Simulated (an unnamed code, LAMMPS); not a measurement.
# Relaxing amorphous Zn22Hg13S35 (70 atoms), part 3 of 3

Wanted: the relaxed structure of amorphous Zn22Hg13S35 (70 atoms) and its electronic structure.

unnamed code; Kohn-Sham DFT, PBE, PAW (set soft_2, large core), plane waves.

The cell: 22 Zn, 13 Hg and 35 S. The quench rate of 100 K/ps is many orders above laboratory rates. The network of bonds at the start is that of the classical potential that made the cell. Only the Γ point is sampled, in a cell whose shortest periodic width is 12 Å. Spin–orbit coupling is left out.

So far. Step 4 (Relaxation): The relaxation changed the energy by -221 meV/atom, and atoms moved by 1.1 Å r.m.s., 2.6 Å at most.

## (6) Single point at the relaxed geometry

One more single point at the end of the walk gives the fuller output and checks the residual forces.

Input file input.yaml:

```yaml
crystal:
  lattice:
    - [11.5811, 0.0, 0.0]
    - [0.0, 11.5811, 0.0]
    - [0.0, 0.0, 11.5811]
  atoms:
    - { symbol: Zn, position: [0.69087, 0.53086, 0.9657] }
    - { symbol: Zn, position: [0.30854, 0.82986, 0.44279] }
    - { symbol: Zn, position: [0.19158, 0.12757, 0.58264] }
    - { symbol: Zn, position: [0.57844, 0.72459, 0.69462] }
    - { symbol: Zn, position: [0.05127, 0.01686, 0.28568] }
    - { symbol: Zn, position: [0.02442, 0.01838, 0.88966] }
    - { symbol: Zn, position: [0.5221, 0.42243, 0.19722] }
    - { symbol: Zn, position: [0.03195, 0.52548, 0.04946] }
    - { symbol: Zn, position: [0.33824, 0.16469, 0.32301] }
    - { symbol: Zn, position: [0.72276, 0.2214, 0.77814] }
    - { symbol: Zn, position: [0.05493, 0.67473, 0.28285] }
    - { symbol: Zn, position: [0.13721, 0.54069, 0.56752] }
    - { symbol: Zn, position: [0.51983, 0.01953, 0.58025] }
    - { symbol: Zn, position: [0.49042, 0.24081, 0.00905] }
    - { symbol: Zn, position: [0.09943, 0.38995, 0.76065] }
    - { symbol: Zn, position: [0.54883, 0.63195, 0.42123] }
    - { symbol: Zn, position: [0.92354, 0.71417, 0.78367] }
    - { symbol: Zn, position: [0.03416, 0.31837, 0.34522] }
    - { symbol: Zn, position: [0.94289, 0.19183, 0.55874] }
    - { symbol: Zn, position: [0.809, 0.83338, 0.41689] }
    - { symbol: Zn, position: [0.68217, 0.19512, 0.42904] }
    - { symbol: Zn, position: [0.77411, 0.50816, 0.26142] }
    - { symbol: Hg, position: [0.9791, 0.86653, 0.55949] }
    - { symbol: Hg, position: [0.4045, 0.51893, 0.89282] }
    - { symbol: Hg, position: [0.39841, 0.36366, 0.58817] }
    - { symbol: Hg, position: [0.25103, 0.85268, 0.75213] }
    - { symbol: Hg, position: [0.54414, 0.96287, 0.27573] }
    - { symbol: Hg, position: [0.15469, 0.26546, 0.08279] }
    - { symbol: Hg, position: [0.82193, 0.78027, 0.09341] }
    - { symbol: Hg, position: [0.28155, 0.93446, 0.06067] }
    - { symbol: Hg, position: [0.77179, 0.20165, 0.09301] }
    - { symbol: Hg, position: [0.77604, 0.51265, 0.6034] }
    - { symbol: Hg, position: [0.46712, 0.81389, 0.0165] }
    - { symbol: Hg, position: [0.7294, 0.92936, 0.87574] }
    - { symbol: Hg, position: [0.29468, 0.56949, 0.24004] }
    - { symbol: S, position: [0.64579, 0.34058, 0.91762] }
    - { symbol: S, position: [0.66817, 0.92855, 0.08069] }
    - { symbol: S, position: [0.97123, 0.54678, 0.68444] }
    - { symbol: S, position: [0.7488, 0.64373, 0.41495] }
    - { symbol: S, position: [0.22196, 0.01682, 0.41108] }
    - { symbol: S, position: [0.43114, 0.47729, 0.36724] }
    - { symbol: S, position: [0.56338, 0.54591, 0.61283] }
    - { symbol: S, position: [0.37109, 0.39032, 0.05674] }
    - { symbol: S, position: [0.276, 0.48578, 0.71672] }
    - { symbol: S, position: [0.87262, 0.6223, 0.96018] }
    - { symbol: S, position: [0.47083, 0.19278, 0.48245] }
    - { symbol: S, position: [0.68626, 0.30525, 0.2576] }
    - { symbol: S, position: [0.41605, 0.84679, 0.62296] }
    - { symbol: S, position: [0.96882, 0.4882, 0.2501] }
    - { symbol: S, position: [0.10841, 0.32122, 0.5616] }
    - { symbol: S, position: [0.56912, 0.07759, 0.76769] }
    - { symbol: S, position: [0.43886, 0.11113, 0.15665] }
    - { symbol: S, position: [0.94362, 0.84246, 0.26548] }
    - { symbol: S, position: [0.43039, 0.19168, 0.80757] }
    - { symbol: S, position: [0.02888, 0.35869, 0.94004] }
    - { symbol: S, position: [0.16684, 0.66415, 0.10778] }
    - { symbol: S, position: [0.2184, 0.31559, 0.2802] }
    - { symbol: S, position: [0.92514, 0.15458, 0.35816] }
    - { symbol: S, position: [0.6764, 0.98934, 0.44972] }
    - { symbol: S, position: [0.44564, 0.77304, 0.31435] }
    - { symbol: S, position: [0.27216, 0.11604, 0.77374] }
    - { symbol: S, position: [0.15607, 0.69717, 0.45626] }
    - { symbol: S, position: [0.10316, 0.04524, 0.08202] }
    - { symbol: S, position: [0.85029, 0.12222, 0.91162] }
    - { symbol: S, position: [0.76938, 0.27865, 0.59503] }
    - { symbol: S, position: [0.02605, 0.05856, 0.68408] }
    - { symbol: S, position: [0.07931, 0.82201, 0.86385] }
    - { symbol: S, position: [0.55526, 0.6681, 0.88367] }
    - { symbol: S, position: [0.76156, 0.81692, 0.70271] }
    - { symbol: S, position: [0.63273, 0.58112, 0.14601] }
kpoints:
  mp_grid: { grid: [1, 1, 1] }
hamiltonian:
  xc: pbe
  pseudopotentials: { kind: paw, core: large }
scf:
  occupations: { method: gaussian, width: 0.025 }
output:
  forces: true
  stress: true
  populations: true
  dos:
    method: { smearing: { sigma: 0.15 } }
    de: 0.1
    projected: { site_lists: { Hg: [Hg], S: [S], Zn: [Zn] } }
  eigenvalues: true
  write_density: true
  write_potential: true
  volumetric_format: npy
```

Run with:

```sh
$ dft run input.yaml --threads 4 --pin off --max-ram 8192MiB --backend cpu --events-out ev --progress --plain --runs-dir out
```

Numbers of over 12 decimals in the logs are rounded to 6 here.

Output:

```text
[...]
Crystal: 70 atoms, lattice volume = 1553.279 Å³
Basis set: ecut = 420 eV, 30551 PW (Γ), exchange–correlation on 160×160×160 points (8 copies of the dense FFT grid, shifted against one another)
Bands: 385, of which v1, the nominal top of the filled ones, is band 315 counted from 1 (314 counted from 0)
Symmetry: 1 space group operations
[...]
k-points: 1
[...]
SCF iter   1: F=—  HF=-247743.784790 eV  |F-HF|=—  |Δ(HF+E_count)|=         —  Δρ=4.08e-2  dr2=4.66e1  ethr=3.10e-3  ⟨swp⟩=6.0  Hψ=1618  notcnv=0  defer=19
[...]
SCF iter  13: F=-247731.973164 eV  HF=-247731.973164 eV  |F-HF|=7.80e-8  |Δ(HF+E_count)|=   4.77e-9  Δρ=1.87e-6  dr2=8.25e-8  ethr=1.59e-11  ⟨swp⟩=14.0  Hψ=3402  notcnv=0
SCF 1 converged in 13 iterations: F = -247731.973164 eV  dr2 = 8.25e-8
[...]
SCF converged after 13 iterations
Free energy (F): -247731.973164 eV
[...]
Internal energy: -247731.973164 eV  (E = F + TS)
E sigma→0 (E₀):  -247731.973164 eV
Fermi energy:    6.815272 eV
[...]
--- Forces (eV/Å), atoms counted from 1 ---
  atom   1  Zn     0.02008019    -0.02376555    -0.01433410
  atom   2  Zn     0.00832671    -0.01158348    -0.01228866
  atom   3  Zn     0.00978920     0.01933896     0.00045287
  atom   4  Zn    -0.00160038     0.01097327     0.00277386
  atom   5  Zn    -0.00133004    -0.00856560     0.00706195
  atom   6  Zn    -0.00504593    -0.00459901     0.01517995
  atom   7  Zn     0.00210171    -0.00580697     0.00814827
  atom   8  Zn    -0.00223892    -0.00329336     0.00662836
  atom   9  Zn    -0.00168639     0.00189837    -0.00121695
  atom  10  Zn    -0.00261197     0.00904949    -0.00383271
  atom  11  Zn     0.00929707     0.00016314    -0.01422966
  atom  12  Zn     0.02125054    -0.01295444    -0.00936433
  atom  13  Zn    -0.00084544     0.00081625     0.01188417
  atom  14  Zn     0.00275846    -0.00187226    -0.00682479
[...]
atom  69  S      0.00101863    -0.01387231    -0.00352930
  atom  70  S     -0.01241107    -0.00656936     0.03584035
  max |Σ_I F_I| component: 3.24e-5 eV/Å
--- Stress (GPa, compression-positive) ---
        2.198365       0.137211      -0.441206
        0.137211       1.620181       0.119648
       -0.441206       0.119648       1.768456
  P = ⅓ Tr σ = 1.8623 GPa (18.623 kbar)
--- Band table (eV) ---
[...]
--- Löwdin populations: 70 sites ---
  site symbol       q [e]
     0     Zn     10.7244
     1     Zn     10.7382
     2     Zn     10.7708
[...]
69      S      7.0798
  spilling = 0.010906 (of n_electrons = 630.000000)
```

Run time: 37 s. Hardware: 4 threads of Arm Neoverse V1, shared host; peak memory 2 GiB; 2.3 min of CPU time.

Numbers from this run:

```yaml
free_energy: -247731.9732 eV
free_energy_per_atom: -3539.0282 eV/atom
scf_cycles: 13
pressure: 1.862 GPa
r_m_s_force_component: 0.01062 eV/Å
longest_force: 0.03849 eV/Å
fermi_energy: 6.815 eV
spacing_of_highest_filled_and_lowest_empty_level: 0.9607 eV
spilling_of_the_projection: 0.01091
```

Löwdin charges by element (they lack the spilled electrons, 0.098 e an atom on average):

| element | coordination | atoms | mean charge (e) | spread | least | most |
| --- | --- | --- | --- | --- | --- | --- |
| Hg | all | 13 | 0.943 | 0.188 | 0.438 | 1.09 |
| S | all | 35 | -0.940 | 0.201 | -1.09 | -0.004 |
| Zn | all | 22 | 1.25 | 0.0187 | 1.18 | 1.28 |

Density of states as counts of states in windows of 1 eV (from the Fermi level), total and the larger projections:

| from (eV) | to (eV) | total | Zn d | S p | Hg d | Zn s | S s |
| --- | --- | --- | --- | --- | --- | --- | --- |
| -14 | -13 | 37.5 | 0.7 | 0.6 | 1.0 | 3.3 | 30.5 |
| -13 | -12 | 26.7 | 1.0 | 0.3 | 0.6 | 0.9 | 23.6 |
| -12 | -11 | 2.0 | 0.1 | 0.3 | 0.0 | 0.1 | 1.6 |
| -11 | -9 | 0.0 | 0.0 | 0.0 | 0.0 | 0.0 | 0.0 |
| -9 | -8 | 6.3 | 0.8 | 1.1 | 3.9 | 0.1 | 0.2 |
| -8 | -7 | 187.9 | 111.6 | 16.2 | 56.3 | 1.6 | 0.8 |
| -7 | -6 | 157.5 | 93.0 | 6.0 | 54.7 | 1.1 | 1.7 |
| -6 | -5 | 35.1 | 3.9 | 15.7 | 5.5 | 4.4 | 1.3 |
| -5 | -4 | 32.5 | 2.3 | 19.1 | 2.3 | 3.0 | 1.5 |
| -4 | -3 | 37.3 | 1.9 | 29.4 | 1.4 | 1.2 | 0.9 |
| -3 | -2 | 51.5 | 2.4 | 43.9 | 1.5 | 0.6 | 0.5 |
| -2 | -1 | 45.5 | 1.7 | 39.1 | 1.6 | 0.4 | 0.4 |
| -1 | 0 | 6.4 | 0.2 | 4.9 | 0.2 | 0.1 | 0.1 |
| 0 | 1 | 4.5 | 0.0 | 1.9 | 0.1 | 0.4 | 0.4 |
| 1 | 2 | 20.4 | 0.1 | 7.5 | 0.3 | 2.4 | 1.0 |
| 2 | 3 | 27.7 | 0.1 | 6.6 | 0.2 | 6.6 | 0.9 |
| 3 | 4 | 32.1 | 0.1 | 5.7 | 0.1 | 7.5 | 0.7 |
| 4 | 5 | 38.8 | 0.1 | 3.4 | 0.1 | 3.8 | 0.3 |

Between -17 and -14 eV lie 4 more states.

The levels nearest the highest filled one (over half full), pooled over k-points and spins:

| level less the highest filled one (eV) | occupation |
| --- | --- |
| -0.719 | 2 |
| -0.671 | 2 |
| -0.559 | 2 |
| -0.476 | 2 |
| -0.262 | 2 |
| 0 | 2 |
| 0.961 | 0 |
| 1.36 | 0 |
| 1.53 | 0 |
| 1.61 | 0 |
| 1.79 | 0 |
| 1.88 | 0 |

Mean Löwdin charges: Hg +0.94, S -0.94, Zn +1.25 e (they miss 1.1 % of the electrons, so they add up to more than the cell's charge). The largest share in the top eV of filled states is S p (86 % of the projected weight), and in the lowest eV of empty states S p (46 % of the projected weight).

A closer look about S54, whose charge lies farthest from its element's mean: 13 atoms, nearest first, numbered in the order of the input, with positions taken from that point.

| atom | x | y | z | distance (Å) | bonds | Löwdin charge (e) |
| --- | --- | --- | --- | --- | --- | --- |
| S54 | 0.00 | 0.00 | 0.00 | 0.00 | 3 | 0.00 |
| S61 | -1.83 | -0.88 | -0.39 | 2.07 | 2 | -0.50 |
| S51 | 1.61 | -1.32 | -0.46 | 2.13 | 4 | -0.58 |
| Zn14 | 0.70 | 0.57 | 2.33 | 2.50 | 4 | 1.25 |
| Hg25 | -0.37 | 1.99 | -2.54 | 3.25 | 3 | 1.05 |
| S36 | 2.49 | 1.72 | 1.27 | 3.29 | 3 | -1.08 |
| Zn10 | 3.39 | 0.34 | -0.34 | 3.42 | 4 | 1.27 |
| Zn13 | 1.04 | -1.99 | -2.63 | 3.46 | 4 | 1.25 |
| S43 | -0.69 | 2.30 | 2.89 | 3.75 | 3 | -0.96 |
| S46 | 0.47 | 0.01 | -3.77 | 3.79 | 4 | -0.96 |
| Zn3 | -2.77 | -0.74 | -2.60 | 3.87 | 4 | 1.23 |
| Hg24 | -0.30 | 3.79 | 0.99 | 3.93 | 3 | 1.05 |
| S44 | -1.79 | 3.41 | -1.05 | 3.99 | 4 | -0.94 |

The column of bonds counts only the pairs S-S within 2.37 Å, S-Zn within 2.83 Å, S-Hg within 2.88 Å; other neighbours, such as metal atoms beside each other in a compound, aren't counted, and periodic images can show an atom twice.

## (7) Summary of results

```
energy change in the relaxation                  : -220.7 meV/atom
r.m.s. displacement                              : 1.073 Å
largest displacement                             : 2.563 Å
free energy per atom                             : -3539.0282 eV/atom
pressure                                         : 1.862 GPa
r.m.s. force component                           : 0.01062 eV/Å
gap (highest filled to lowest empty level) : 0.9607 eV
wall time of the 3 DFT runs                      : 15 min
```

Relaxation lowers the energy by 221 meV/atom and moves atoms by 1.1 Å r.m.s.; the r.m.s. force component goes from 0.49 to 0.011 eV/Å. From the first step to the last the energy fell by 15.451 eV, and the largest move was 2.56 Å (Zn21, with 1 other atom within 2 % of it). The S-Zn bonds go from 2.478 Å (spread 0.105) to 2.379 Å (spread 0.075), and their number from 88 to 87. Between filled and empty levels lie 0.961 eV (at Γ alone); a semilocal functional tends to put such gaps too low. In a disordered cell it changes from sample to sample, and tail or defect levels can set it.

What to keep in mind: The network of bonds at the start is that of the classical potential that made the cell; in DFT atoms moved by 1.1 Å r.m.s. The pressure of 1.9 GPa shows the cell to be compressed for this functional.

[Logs are printed without paths, hosts, clocks, repeated set-up lines and the standing remarks that a program may print on its own settings, such as how far it seeks lower states.]

[Hosts, paths, dates, database ids (printed as entryN), source tags and the programs' standing remarks are cut or masked in the printed files.]
